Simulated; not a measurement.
# NH3 on Ti(0001), hcp start, 2x2 cell: work function, bands and core levels, part 2 of 2

Aim: how the adsorbate changes the work function, the valence spectrum and the core levels in NH3 on Ti(0001), hcp start, 2x2 cell.

DFT, PBE, plane-wave PAW, default files, scalar-relativistic.

So far, work function, upper face (eV): step 2 (the clean face) 4.41; step 3 (relaxing the atoms) 2.85.

In doubt: the core-hole state may not be the lowest (step 5), which bears on core levels.

## Step 4: Layer-resolved bands, DOS and potential (continued)

Peaks of A(k,E) at the labelled points: for each region the eleven nearest the zero at most, each over 6 % of that point's highest, less those above the energy where the solved bands run out; weight and spread sum the levels within three half widths or 0.3 eV, so near peaks share levels. Peaks of the spectral function, the first 40 of 63 rows:

| point | weight on | E (eV) | A (1/eV) | weight near the peak | rms spread of levels (eV) |
| --- | --- | --- | --- | --- | --- |
| K | total | -1.26 | 6.776 | 6.846 | 0.279 |
| K | total | -0.78 | 4.617 | 6.652 | 0.326 |
| K | total | 0.06 | 6.286 | 5.364 | 0.183 |
| K | top | -6 | 0.345 | 0.212 | 0 |
| K | top | -1.3 | 1.138 | 1.178 | 0.293 |
| K | top | -0.76 | 0.898 | 1.352 | 0.426 |
| K | top | 0.12 | 1.756 | 1.841 | 0.296 |
| K | middle | -1.22 | 2.647 | 2.605 | 0.259 |
| K | middle | -0.06 | 1.242 | 0.919 | 0.221 |
| K | bottom | -1.26 | 3.041 | 3.064 | 0.276 |
| K | bottom | -0.74 | 2.282 | 2.653 | 0.271 |
| K | bottom | 0.08 | 3.539 | 2.837 | 0.139 |
| Γ | total | -6.18 | 1.037 | 1.388 | 0.277 |
| Γ | total | -5.62 | 1.569 | 1.388 | 0.277 |
| Γ | total | -4.66 | 1.605 | 0.909 | 0 |
| Γ | total | -3.5 | 1.698 | 0.927 | 0 |
| Γ | total | -2.78 | 1.743 | 1 | 0.089 |
| Γ | total | -0.52 | 1.931 | 1.846 | 0.262 |
| Γ | total | -0.06 | 2.951 | 3.818 | 0.375 |
| Γ | total | 0.74 | 10.34 | 10.77 | 0.238 |
| Γ | top | -6.2 | 0.643 | 0.453 | 0.201 |
| Γ | top | -4.66 | 0.374 | 0.209 | 0 |
| Γ | top | -3.5 | 0.558 | 0.317 | 0 |
| Γ | top | -2.78 | 0.392 | 0.224 | 0.14 |
| Γ | top | -0.56 | 1.148 | 0.787 | 0.188 |
| Γ | top | 0.76 | 2.286 | 2.444 | 0.23 |
| Γ | middle | -6.16 | 0.247 | 0.465 | 0.24 |
| Γ | middle | -5.62 | 0.615 | 0.465 | 0.24 |
| Γ | middle | -4.66 | 0.42 | 0.234 | 0 |
| Γ | middle | -3.48 | 0.34 | 0.168 | 0 |
| Γ | middle | -2.78 | 0.622 | 0.377 | 0.089 |
| Γ | middle | 0.72 | 2.88 | 3.051 | 0.248 |
| Γ | bottom | -5.62 | 0.758 | 0.47 | 0.134 |
| Γ | bottom | -4.66 | 0.811 | 0.466 | 0 |
| Γ | bottom | -3.5 | 0.801 | 0.442 | 0 |
| Γ | bottom | -2.78 | 0.729 | 0.398 | 0.025 |
| Γ | bottom | -0.08 | 1.852 | 2.108 | 0.28 |
| Γ | bottom | 0.76 | 5.201 | 5.271 | 0.233 |
| M | total | -6.2 | 0.292 | 0.202 | 0.234 |
| M | total | -2.08 | 3.89 | 3.947 | 0.205 |

The DOS has structure finer than the step of the table below, so its rows give means over 1 eV, whole bins alone (the curve runs from -21.5 to 0.725 eV). Peaks (eV: height): total -19.5: 7.09, -9.7: 14.1, -6.1: 6.37, -0.8: 35.6; Ti 3d -0.8: 30.9; Ti 4s -4.5: 3.36, -3.6: 4.34, -2.9: 6.76, -2.4: 5.66; Ti 4p* -0.8: 1.91, 0.2: 2.49; N 2p -9.7: 9.31, -6.1: 4.62.

* holds the states left over by the projection beside any projected weight of its own. DOS against E, zero at the Fermi level; means over each step; values in states/eV/cell:

| E (eV) | total | Ti 3d | Ti 4s | Ti 4p* | N 2p | H 1s | N 2s |
| --- | --- | --- | --- | --- | --- | --- | --- |
| -20 | 0.998 | 0.00788 | 0.0106 | 0.00170 | 0.0156 | 0.331 | 0.617 |
| -19 | 1.00 | 0.00791 | 0.0107 | 0.00171 | 0.0156 | 0.332 | 0.620 |
| -18 | 0 | 0 | 0 | 0 | 0 | 0 | 0 |
| -17 | 0 | 0 | 0 | 0 | 0 | 0 | 0 |
| -16 | 0 | 0 | 0 | 0 | 0 | 0 | 0 |
| -15 | 0 | 0 | 0 | 0 | 0 | 0 | 0 |
| -14 | 0 | 0 | 0 | 0 | 0 | 0 | 0 |
| -13 | 0 | 0 | 0 | 0 | 0 | 0 | 0 |
| -12 | 0 | 0 | 0 | 0 | 0 | 0 | 0 |
| -11 | 0 | 0 | 0 | 0 | 0 | 0 | 0 |
| -10 | 3.75 | 0.0339 | 0.0207 | 0.0637 | 2.47 | 1.16 | 1.9e-4 |
| -9 | 0.251 | 0.00237 | 0.00143 | 0.00419 | 0.165 | 0.0775 | 1.0e-5 |
| -8 | 0 | 0 | 0 | 0 | 0 | 0 | 0 |
| -7 | 9.7e-4 | 4.6e-5 | 2.7e-4 | 8.8e-6 | 6.0e-4 | 1.9e-5 | 2.3e-5 |
| -6 | 2.18 | 0.112 | 0.468 | 0.0237 | 1.47 | 0.0450 | 0.0643 |
| -5 | 1.40 | 0.0385 | 1.26 | 0.0288 | 0.0564 | 0.00142 | 0.00659 |
| -4 | 3.06 | 0.282 | 2.63 | 0.0872 | 0.0434 | 0.00206 | 0.00966 |
| -3 | 6.09 | 2.14 | 3.73 | 0.169 | 0.0294 | 0.00557 | 0.0133 |
| -2 | 17.4 | 13.0 | 3.83 | 0.474 | 0.0307 | 0.00976 | 0.0120 |
| -1 | 24.3 | 21.5 | 1.57 | 1.15 | 0.0308 | 0.0535 | 0.0228 |
| 0 | 27.9 | 24.1 | 1.65 | 1.95 | 0.0292 | 0.129 | 0.0525 |

This run's widths, added to any smearing of the DOS itself: Gaussian 0.1 eV, Lorentzian 0.1 eV plus 0.08 an eV of depth. Intensity against binding energy, zero at the Fermi level; values in % of the maximum within 13 eV:

| binding energy (eV) | 21.2 eV | 40.8 eV | 60 eV | 1486.7 eV | 8047.8 eV |
| --- | --- | --- | --- | --- | --- |
| -1 | 1.49 | 1.49 | 1.48 | 1.71 | 1.63 |
| 0 | 46.0 | 45.2 | 45.2 | 46.8 | 28.7 |
| 1 | 83.4 | 84.7 | 84.7 | 79.6 | 42.6 |
| 2 | 50.5 | 50.4 | 50.4 | 69.9 | 89.4 |
| 3 | 10.5 | 10.5 | 10.5 | 37.5 | 85.1 |
| 4 | 2.95 | 3.04 | 2.90 | 18.4 | 47.5 |
| 5 | 2.51 | 2.70 | 2.30 | 10.3 | 26.9 |
| 6 | 13.3 | 14.8 | 11.6 | 8.55 | 13.9 |
| 7 | 2.15 | 2.29 | 1.82 | 1.56 | 2.64 |
| 8 | 1.86 | 1.84 | 1.42 | 0.833 | 1.20 |
| 9 | 6.72 | 6.41 | 4.77 | 1.30 | 0.975 |
| 10 | 14.9 | 14.1 | 10.4 | 2.31 | 1.12 |
| 11 | 2.37 | 2.28 | 1.71 | 0.601 | 0.511 |
| 12 | - | 0.849 | 0.654 | 0.395 | 0.403 |
| 13 | - | 0.472 | 0.377 | 0.367 | 0.378 |
| 14 | - | 0.328 | 0.275 | 0.406 | 0.402 |
| 15 | - | 0.273 | 0.242 | 0.519 | 0.484 |
| 16 | - | 0.275 | 0.262 | 0.765 | 0.678 |
| 17 | - | 0.360 | 0.369 | 1.35 | 1.15 |
| 18 | - | 0.681 | 0.737 | 3.11 | 2.59 |
| 19 | - | 1.91 | 2.12 | 9.51 | 7.83 |
| 20 | - | 1.89 | 2.10 | 9.46 | 7.78 |
| 21 | - | 0.644 | 0.706 | 3.08 | 2.55 |

Maxima picked by a test of local sharpness, so broad peaks and shoulders can be missing; peaks within 0.45 eV of a curve's cut are left out. Valence peaks, by row:

| photon energy (eV) | binding energy (eV) | height (% of the maximum within 13 eV) | main shell | its share (%) |
| --- | --- | --- | --- | --- |
| 21.2 | 9.7 | 20.62 | N 2p | 76.95 |
| 21.2 | 6.05 | 13.67 | N 2p | 90.74 |
| 21.2 | 1.7 | 58.47 | Ti 3d | 98.66 |
| 21.2 | 0.75 | 100 | Ti 3d | 98.73 |
| 21.2 | 0.15 | 71.05 | Ti 3d | 98.2 |
| 40.8 | 9.7 | 19.56 | N 2p | 89.3 |
| 40.8 | 6.05 | 15.22 | N 2p | 89.7 |
| 40.8 | 1.7 | 58.25 | Ti 3d | 98.65 |
| 40.8 | 0.75 | 100 | Ti 3d | 98.88 |
| 40.8 | 0.15 | 70.36 | Ti 3d | 98.58 |
| 60 | 9.7 | 14.47 | N 2p | 91.38 |
| 60 | 6.05 | 11.94 | N 2p | 86.56 |
| 60 | 1.7 | 58.27 | Ti 3d | 98.7 |
| 60 | 0.75 | 100 | Ti 3d | 98.97 |
| 60 | 0.15 | 70.32 | Ti 3d | 98.71 |
| 1487 | 19.5 | 12.67 | N 2s | 98.48 |
| 1487 | 6 | 8.637 | Ti 4s | 51.7 |
| 1487 | 1.9 | 70.51 | Ti 3d | 60.26 |
| 1487 | 0.75 | 100 | Ti 3d | 78.87 |
| 1487 | 0.15 | 73.25 | Ti 3d | 76.93 |
| 8048 | 19.5 | 10.42 | N 2s | 97.32 |
| 8048 | 3.55 | 67.29 | Ti 4s | 98.8 |
| 8048 | 2.85 | 95.25 | Ti 4s | 98.11 |
| 8048 | 2.35 | 100 | Ti 4s | 96.19 |
| 8048 | 0.7 | 61.37 | Ti 4s | 80.38 |

From the Fermi level. Table of planar mean, electrostatic potential by z:

| z (Å) | planar mean, electrostatic potential (eV) |
| --- | --- |
| 0.0 | 3.41 |
| 0.5 | 3.76 |
| 1.0 | 4.10 |
| 1.5 | 4.43 |
| 2.0 | 4.47 |
| 2.5 | 4.47 |
| 3.0 | 4.47 |
| 3.5 | 4.47 |
| 4.0 | 4.45 |
| 4.5 | 4.40 |
| 5.0 | 4.25 |
| 5.5 | 3.81 |
| 6.0 | 2.54 |
| 6.5 | -0.807 |
| 7.0 | -8.93 |
| 7.5 | -12.8 |
| 8.0 | -8.40 |
| 8.5 | -0.937 |
| 9.0 | -2.83 |
| 9.5 | -10.8 |
| 10.0 | -12.1 |
| 10.5 | -5.41 |
| 11.0 | -0.111 |
| 11.5 | -4.35 |
| 12.0 | -11.7 |
| 12.5 | -11.3 |
| 13.0 | -4.02 |
| 13.5 | -2.03 |
| 14.0 | -9.41 |
| 14.5 | -12.7 |
| 15.0 | -7.71 |
| 15.5 | -0.314 |
| 16.0 | 1.01 |
| 16.5 | -0.948 |
| 17.0 | -0.263 |
| 17.5 | 2.23 |
| 18.0 | 2.68 |
| 18.5 | 2.80 |
| 19.0 | 2.83 |
| 19.5 | 2.84 |
| 20.0 | 2.85 |
| 20.5 | 2.85 |
| 21.0 | 2.85 |
| 21.5 | 2.85 |
| 22.0 | 2.85 |
| 22.5 | 2.85 |
| 23.0 | 2.93 |
| 23.5 | 3.27 |

The intensity has structure finer than the step of the table below, so its rows give means over 1 eV, whole bins alone (the curve runs from -21.5 to 1.43 eV). Peaks (eV: height): N K -9.7: 99.9, -6.1: 70.2; N K, E along x -9.7: 148; N K, E along y -9.7: 148; N K, E along z -6.1: 202; Ti L-alpha -0.8: 99.9.

Shapes are the site's partial DOS without matrix elements, which overweights lines from ligand s bands. The intensity by emission energy less the core level's binding energy, zero at the Fermi level; means over each step; values in % of the unpolarised maximum:

| emission energy less the core level's binding energy (eV) | N K | N K, E along x | N K, E along y | N K, E along z | Ti L-alpha |
| --- | --- | --- | --- | --- | --- |
| -20 | 0.917 | 0.412 | 0.398 | 1.94 | 0.0566 |
| -19 | 0.986 | 0.499 | 0.486 | 1.97 | 0.0608 |
| -18 | 0.712 | 0.606 | 0.600 | 0.932 | 0.0536 |
| -17 | 0.701 | 0.775 | 0.772 | 0.557 | 0.0545 |
| -16 | 0.853 | 1.04 | 1.04 | 0.482 | 0.0603 |
| -15 | 1.15 | 1.47 | 1.47 | 0.507 | 0.0688 |
| -14 | 1.70 | 2.26 | 2.25 | 0.595 | 0.0802 |
| -13 | 2.84 | 3.89 | 3.88 | 0.755 | 0.0955 |
| -12 | 5.94 | 8.39 | 8.37 | 1.05 | 0.117 |
| -11 | 20.7 | 30.2 | 30.1 | 1.72 | 0.157 |
| -10 | 80.0 | 118 | 118 | 3.59 | 0.245 |
| -9 | 54.8 | 79.7 | 79.9 | 4.83 | 0.276 |
| -8 | 14.5 | 16.8 | 16.8 | 9.90 | 0.324 |
| -7 | 23.3 | 6.40 | 6.24 | 57.3 | 0.529 |
| -6 | 60.5 | 4.39 | 3.88 | 173 | 0.968 |
| -5 | 20.0 | 2.32 | 2.19 | 55.5 | 1.48 |
| -4 | 6.54 | 1.50 | 1.52 | 16.6 | 4.04 |
| -3 | 3.99 | 1.22 | 1.32 | 9.44 | 18.0 |
| -2 | 3.21 | 1.17 | 1.30 | 7.16 | 58.1 |
| -1 | 2.92 | 1.74 | 1.99 | 5.03 | 93.0 |
| 0 | 1.83 | 1.37 | 1.55 | 2.44 | 53.6 |

Window up to 0.7 eV. Shell moments, by row:

| element | shell | occupied states an atom | centre of occupied part (eV) | rms width of occupied part (eV) | centre up to the window's top (eV) | rms width up to the window's top (eV) |
| --- | --- | --- | --- | --- | --- | --- |
| H | 1s | 0.6982 | -12.08 | 5.552 | -11.63 | 5.924 |
| N | 2s | 1.398 | -17.65 | 5.197 | -17.27 | 5.749 |
| N | 2p | 4.342 | -8.22 | 2.282 | -8.167 | 2.374 |
| Ti | 4s | 0.9031 | -2.818 | 1.567 | -2.583 | 1.724 |
| Ti | 4p* | 0.1746 | -1.421 | 1.823 | -0.7461 | 1.686 |
| Ti | 3d | 2.932 | -1.206 | 0.9131 | -0.6722 | 1.072 |

The spectra weight each projected shell by its atomic cross section (Dirac–Hartree–Slater) and angular factor, for linear light with the analyser at 54.7° from the polarisation. Broadening, on top of any smearing of the DOS itself: a Gaussian of 0.1 eV and a Lorentzian of 0.1 eV plus 0.08 times the binding energy (full widths), Fermi edge at 300 K. Each atom is damped by exp[−depth/(λ cos θ)], θ = 30° from the normal, λ from the universal curve. Curves are cut 10 eV under the photon energy, above any shell that the free atom's threshold puts out of reach, or at the lower edge of the window: 11.2 eV at 21.2 eV, 21.5 eV at 40.8 eV, 21.5 eV at 60 eV, 21.5 eV at 1486.7 eV and 21.5 eV at 8047.8 eV. A star in tables and legends marks shells that hold the states left over by the projection (3.2 % of the filled ones), a stand-in for orbitals that the files don't project on. Dipole terms alone, which is rough above 3 keV; no background, satellites or final-state effects.

Share of each shell in the spectrum's area (%), by photon energy:

| shell | 21.2 eV | 40.8 eV | 60 eV | 1486.7 eV | 8047.8 eV |
| --- | --- | --- | --- | --- | --- |
| H 1s | 3.3 | 1.8 | 1.0 | 0.1 | 0.0 |
| N 2s | 0.0 | 2.2 | 3.0 | 11.9 | 8.0 |
| N 2p | 16.2 | 17.4 | 13.8 | 1.8 | 0.2 |
| Ti 4s | 0.8 | 0.7 | 0.9 | 36.4 | 86.1 |
| Ti 4p* | 0.1 | 0.0 | 0.1 | 1.7 | 1.0 |
| Ti 3d | 79.7 | 77.8 | 81.3 | 48.1 | 4.6 |

Cross sections used, in Mb an electron:

| shell | 21.2 eV | 40.8 eV | 60 eV | 1486.7 eV | 8047.8 eV |
| --- | --- | --- | --- | --- | --- |
| H 1s | 1.9 | 0.29 | 0.092 | 3.0e-6 | 9.6e-9 |
| N 2s | - | 0.52 | 0.42 | 5.8e-4 | 4.1e-6 |
| N 2p | 3.1 | 1.3 | 0.61 | 2.8e-5 | 3.6e-8 |
| Ti 4s | 0.081 | 0.061 | 0.043 | 2.3e-4 | 4.7e-6 |
| Ti 4p* | 0.049 | 0.013 | 0.012 | 5.3e-5 | 2.8e-7 |
| Ti 3d | 2.5 | 2.0 | 1.2 | 9.2e-5 | 7.8e-8 |

Regions along c: top from 13.4 to 20.9 Å, middle from 10.4 to 13.4 Å, bottom from 3.5 to 10.4 Å.

States with weight above 0.08 nearest the zero at Γ of the zone, within the window kept, -6.2 to 1.0 eV (levels that the program groups as degenerate share a row):

| E (eV) | weight, total | weight, top | weight, middle | weight, bottom |
| --- | --- | --- | --- | --- |
| -0.55 | 0.66 | 0.58 | 0.05 | 0.03 |
| -0.11 | 0.98 | 0.04 | 0.13 | 0.81 |
| 0.36 | 0.96 | 0.05 | 0.43 | 0.47 |
| 0.40 | 0.09 | 0.08 | 0.01 | 0.00 |
| 0.45 | 0.70 | 0.08 | 0.12 | 0.51 |
| 0.50 | 0.34 | 0.02 | 0.04 | 0.28 |
| 0.58 | 0.62 | 0.35 | 0.22 | 0.05 |
| 0.62 | 0.11 | 0.05 | 0.02 | 0.03 |
| 0.68 | 0.72 | 0.30 | 0.26 | 0.16 |
| 0.69 | 0.35 | 0.06 | 0.10 | 0.19 |

The largest force component on a free atom is 0.029 eV/Å, so the atoms are at rest for these settings too. At the Fermi level the DOS is 30.24 states/eV a cell, and on the broadened curves Ti 3d holds 86 % of the total there.

## Step 5: Core levels by total-energy differences

XPS shifts tell sites apart. Each chosen atom gets a core hole in a self-consistent pass of its own.

Contents of input.yaml:

```yaml
crystal:
  lattice:
    - [5.88, 0.0, 0.0]
    - [2.94, 5.0922293743, 0.0]
    - [0.0, 0.0, 23.705]
  atoms:
    - { symbol: H, position: [0.6168113324, 0.3300961364, 0.7085425916] }
    - { symbol: H, position: [0.3236102281, 0.3499188931, 0.7141063404] }
    - { symbol: H, position: [0.5988748589, 0.0585353731, 0.7078660753] }
    - { symbol: N_h, position: [0.5028500774, 0.2526025739, 0.6942575327] }
    - { symbol: Ti_h, position: [0.0262446819, -0.0127648647, 0.6053565779] }
    - { symbol: Ti, position: [0.496681114, -0.0011307267, 0.6102707834] }
    - { symbol: Ti, position: [-0.0300855781, 0.5153311814, 0.6077365817] }
    - { symbol: Ti_h, position: [0.4960935899, 0.5040978513, 0.6108992547] }
    - { symbol: Ti, position: [0.8271342133, 0.3292237453, 0.5159048354] }
    - { symbol: Ti, position: [0.3249514251, 0.3374784661, 0.5188082223] }
    - { symbol: Ti, position: [0.8279997386, 0.8427999566, 0.5157537267] }
    - { symbol: Ti, position: [0.3464728571, 0.8259380273, 0.5141948597] }
    - { symbol: Ti_h, position: [0.0, 0.0, 0.414469521] }
    - { symbol: Ti, position: [0.5, 0.0, 0.414469521] }
    - { symbol: Ti, position: [0.0, 0.5, 0.414469521] }
    - { symbol: Ti, position: [0.5, 0.5, 0.414469521] }
    - { symbol: Ti, position: [0.833333333, 0.333333333, 0.316388947] }
    - { symbol: Ti, position: [0.333333333, 0.333333333, 0.316388947] }
    - { symbol: Ti, position: [0.833333333, 0.833333333, 0.316388947] }
    - { symbol: Ti, position: [0.333333333, 0.833333333, 0.316388947] }
kpoints:
  mp_grid: { grid: [6, 6, 1] }
scf:
  occupations: { method: fermi_dirac, width: 0.05 }
  n_extra_bands: 16
hamiltonian:
  xc: pbe
  pseudopotentials: { kind: paw }
output:
  forces: true
  write_potential: true
  volumetric_format: []
  core_levels:
    shells: { N_h: "1s", Ti_h: "2p" }
    counted_from: fermi_level
    add_spin: false
efield:
  axis: 3
  dipole_correction: true
```

Run with:

```bash
dft run input.yaml --threads 8 --pin off --max-ram 20480MiB --backend cpu --events-out ev --progress --plain --runs-dir out
```

It took 4.5 min on 8 threads of Arm Neoverse V2, shared host; peak memory 3.8 GiB; 35 min of CPU time.

Levels are total-energy differences with one electron taken from the core. The electron goes to the Fermi level, so the difference is a binding energy from E_F. The hole's nearest image is 5.9 Å away, and the holes carry no spin, so absolute levels are rough.

| atom | region | shell | level (eV) | shift (eV) | potential at nucleus, shift (V) | j lines (eV) | doubts |
| --- | --- | --- | --- | --- | --- | --- | --- |
| N4 | adsorbate | 1s | 399.47 | - | +0.00 | - | - |
| Ti5 | layer 1 | 2p | 453.84 | -0.07 | +0.15 | 457.58 / 451.97 | - |
| Ti8 | layer 1 | 2p | 453.96 | +0.05 | +0.27 | 457.70 / 452.08 | - |
| Ti13 | layer 3 | 2p | 453.91 | +0.00 | +0.00 | 457.65 / 452.04 | - |

Levels of p, d and f shells are means over their two j lines, weighted by degeneracy; the splitting comes from the atom's own solve. Shifts count from the last listed atom of each element. A higher potential at the nucleus binds core electrons more tightly, so that column is a rough initial-state shift.

The Ti 2p lines of the listed atoms alone (other atoms of the cell aren't counted), as Gaussians 0.8 eV wide, no depth weighting. Table of intensity by Ti 2p level; read off at these points:

| Ti 2p level (eV) | intensity (%) |
| --- | --- |
| 450.500 | 0.00486 |
| 450.750 | 0.0965 |
| 451.000 | 1.12 |
| 451.250 | 7.60 |
| 451.500 | 30.4 |
| 451.750 | 71.7 |
| 452.000 | 99.6 |
| 452.039 | 100.0 |
| 452.250 | 81.4 |
| 452.500 | 39.2 |
| 452.750 | 11.1 |
| 453.000 | 1.85 |
| 453.250 | 0.180 |
| 453.500 | 0.0102 |
| 453.750 | 3.5e-4 |
| 454.000 | 0 |
| 454.250 | 0 |
| 454.500 | 0 |
| 454.750 | 0 |
| 455.000 | 0 |
| 455.250 | 0 |
| 455.500 | 0 |
| 455.750 | 0 |
| 456.000 | 5.3e-4 |
| 456.250 | 0.0132 |
| 456.500 | 0.194 |
| 456.750 | 1.68 |
| 457.000 | 8.60 |
| 457.250 | 25.9 |
| 457.500 | 45.7 |
| 457.628 | 50.0 |
| 457.750 | 47.6 |
| 458.000 | 29.2 |
| 458.250 | 10.5 |
| 458.500 | 2.23 |
| 458.750 | 0.280 |
| 459.000 | 0.0206 |

## Step 6: Another try

In this try the input is made faulty on purpose, to show what that does.

This step: DFT, PBE, plane-wave PAW, default files, scalar-relativistic; changed: scf.NELM = 400, scf.max_iter = 75.

input.yaml, as its differences from that of step 5:

```diff
@@ -9,7 +9,7 @@
     - { symbol: H, position: [0.5988748589, 0.0585353731, 0.7078660753] }
-    - { symbol: N_h, position: [0.5028500774, 0.2526025739, 0.6942575327] }
-    - { symbol: Ti_h, position: [0.0262446819, -0.0127648647, 0.6053565779] }
+    - { symbol: "N", position: [0.5028500774, 0.2526025739, 0.6942575327] }
+    - { symbol: Ti, position: [0.0262446819, -0.0127648647, 0.6053565779] }
     - { symbol: Ti, position: [0.496681114, -0.0011307267, 0.6102707834] }
     - { symbol: Ti, position: [-0.0300855781, 0.5153311814, 0.6077365817] }
-    - { symbol: Ti_h, position: [0.4960935899, 0.5040978513, 0.6108992547] }
+    - { symbol: Ti, position: [0.4960935899, 0.5040978513, 0.6108992547] }
     - { symbol: Ti, position: [0.8271342133, 0.3292237453, 0.5159048354] }
@@ -18,3 +18,3 @@
     - { symbol: Ti, position: [0.3464728571, 0.8259380273, 0.5141948597] }
-    - { symbol: Ti_h, position: [0.0, 0.0, 0.414469521] }
+    - { symbol: Ti, position: [0.0, 0.0, 0.414469521] }
     - { symbol: Ti, position: [0.5, 0.0, 0.414469521] }
@@ -30,3 +30,5 @@
   occupations: { method: fermi_dirac, width: 0.05 }
-  n_extra_bands: 16
+  n_extra_bands: 21
+  NELM: 400
+  max_iter: 75
 hamiltonian:
@@ -38,6 +40,13 @@
   volumetric_format: []
-  core_levels:
-    shells: { N_h: "1s", Ti_h: "2p" }
-    counted_from: fermi_level
-    add_spin: false
+  dos:
+    projected:
+      site_lists:
+        adsorbate: [0, 1, 2, 3]
+        layer_1: [4, 5, 6, 7]
+        layer_2: [8, 9, 10, 11]
+        layer_3: [12, 13, 14, 15]
+        other_layers: [16, 17, 18, 19]
+    de: 0.05
+    e_range: [-30, 12]
+    method: { smearing: { sigma: 0.15, scheme: gaussian } }
 efield:
```

Elapsed: 0.03 s, on 8 threads; peak memory 0.019 GiB.

The program refused the input before any cycle.

The program's message: “Error: YAML parse error: error: line 32 column 3: unknown field `NELM`, expected one of max_iter, algorithm, n_extra_bands, self_checks, convergence, lower_state_search, omitted_lower_state_checks, lo …”

The change that led to it: scf.NELM = 400 and scf.max_iter = 75.

## Step 7: What came out

```
work function                                                                 : 2.85 eV (other face 4.47 eV)
change from the clean face                                                    : -1.55 eV
Ti 3d centre of the filled part above −10 eV, from the plotted curve, layer 1 : -1.13 eV
Ti 3d centre of the filled part above −10 eV, from the plotted curve, layer 3 : -1.22 eV
Ti core shifts among the listed atoms, from the last listed one               : -0.07 to +0.05 eV
```

**Reading.** The Fermi level of NH3 on Ti(0001), hcp start, 2x2 cell lies 2.85 eV (other face 4.47 eV) below the vacuum, a change of -1.55 eV from the clean face. Only the strongest levels a point were stored, too few to count surface states. The group slid 0.9 Å sideways from its starting site. After relaxation N4 stands 2.03 Å above the top layer, bonded to 2 Ti atoms at 2.46 to 2.50 Å. The bare lower face differs from the lower face of the clean 1×1 slab by 0.01 eV, a measure of the error from mesh and slab. Core shifts: Ti -0.07 to +0.05 eV. At 21.2 eV the valence spectrum has its highest listed peaks within 10.8 eV at 0.1 eV (Ti 3d), 0.8 eV (Ti 3d) and 1.7 eV (Ti 3d). At 1486.7 eV the valence spectrum has its highest listed peaks within 13 eV at 0.1 eV (Ti 3d), 0.8 eV (Ti 3d) and 1.9 eV (Ti 3d). The shell named is the one with most of the intensity, cross sections included, not always the one with most states there. In the main run, from 1486.7 eV towards hard X-rays the Ti 4s share grows by 50 points, as its cross section falls more slowly with photon energy than those of the shells it gains on. The run has no spin polarisation and ends without a clear gap; magnetic or distorted states weren't searched for. The slab's own atoms span 7.0 Å, so bulk bands appear as a few quantum-well levels, and states of the two faces can mix. The program warns of density or levels in the vacuum in some of these runs, so vacuum levels and energy differences can be a little off.

[Logs are printed without paths, hosts, clocks, repeated set-up lines and the standing remarks that a program may print on its own settings, such as how far it seeks lower states.]

[Hosts, paths, dates, database ids (printed as entryN), source tags and the programs' standing remarks are cut or masked in the printed files.]

[Maps of the electrostatic potential energy from the program leave out the sawtooth potential of an applied field or a dipole correction, so their vacuum need not be flat; work functions include it.]
